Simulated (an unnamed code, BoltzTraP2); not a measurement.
## Carriers in NaScSe2 (invented, CuAu-ordered zincblende type): cost of one run

unnamed code; DFT LDA, scalar-relativistic, plane waves, PAW. The cell holds 4 atoms.

input.yaml reads:

```yaml
crystal:
  lattice:
    - [4.69486, 0.0, 0.0]
    - [0.0, 4.69486, 0.0]
    - [0.0, 0.0, 6.63953]
  atoms:
    - { symbol: Na, position: [0.0, 0.0, 0.0] }
    - { symbol: Sc, position: [0.5, 0.5, 0.5] }
    - { symbol: Se, position: [0.0, 0.5, 0.25] }
    - { symbol: Se, position: [0.5, 0.0, 0.75] }
kpoints:
  mp_grid: { grid: [4, 4, 4] }
hamiltonian:
  xc: lda
scf:
  occupations: { method: gaussian, width: 0.1 }
output:
  forces: true
  stress: true
  eigenvalues: true
relax:
  adjacent_minimum: "off"
  f_tol: 0.05
  max_steps: 80
  cell: { stress_tol: 0.5 }
```

Command:

```console
dft run input.yaml --threads 2 --pin off --max-ram 5120MiB --backend cpu --events-out ev --progress --plain --runs-dir out
```

The cutoff in use is 420 eV. For reference, a run of the same kind (4 atoms, 45 k-points, 32 bands and 2,231 plane waves; 13 SCF cycles) took 16 s and 0.5 GiB on the same hardware.

**Question.** How long does this run take on 2 threads of Intel Xeon Platinum 8488C (Sapphire Rapids), shared host, and how much memory does it need?

At two electrons a band, the 52 electrons need 26 bands, and 6 more are carried. Symmetry cuts the 4×4×4 mesh from 64 to 18 points. The run has 18 k-points, 32 bands and 2,231 plane waves. Taking the work of a cycle as k-points × spins × bands × plane waves, that is 0.4 times the reference, or 6.3 s at the reference's 13 cycles. The run needed 54 SCF cycles over 8 ionic steps, which makes it about 26 s. One copy of the wavefunctions takes 0.019 GiB at 16 bytes a coefficient, against 0.048 GiB in the reference; grids, projectors and work arrays come on top. Measured: about 32 s, with a peak of 0.46 GiB. The estimate holds within 25 %.

[Launcher and loader lines and one remark on files are left out of these logs.]

[Logs are printed without paths, hosts, clocks, repeated set-up lines and the standing remarks that a program may print on its own settings, such as how far it seeks lower states.]

[Hosts, paths, dates, database ids (printed as entryN), source tags and the programs' standing remarks are cut or masked in the printed files.]
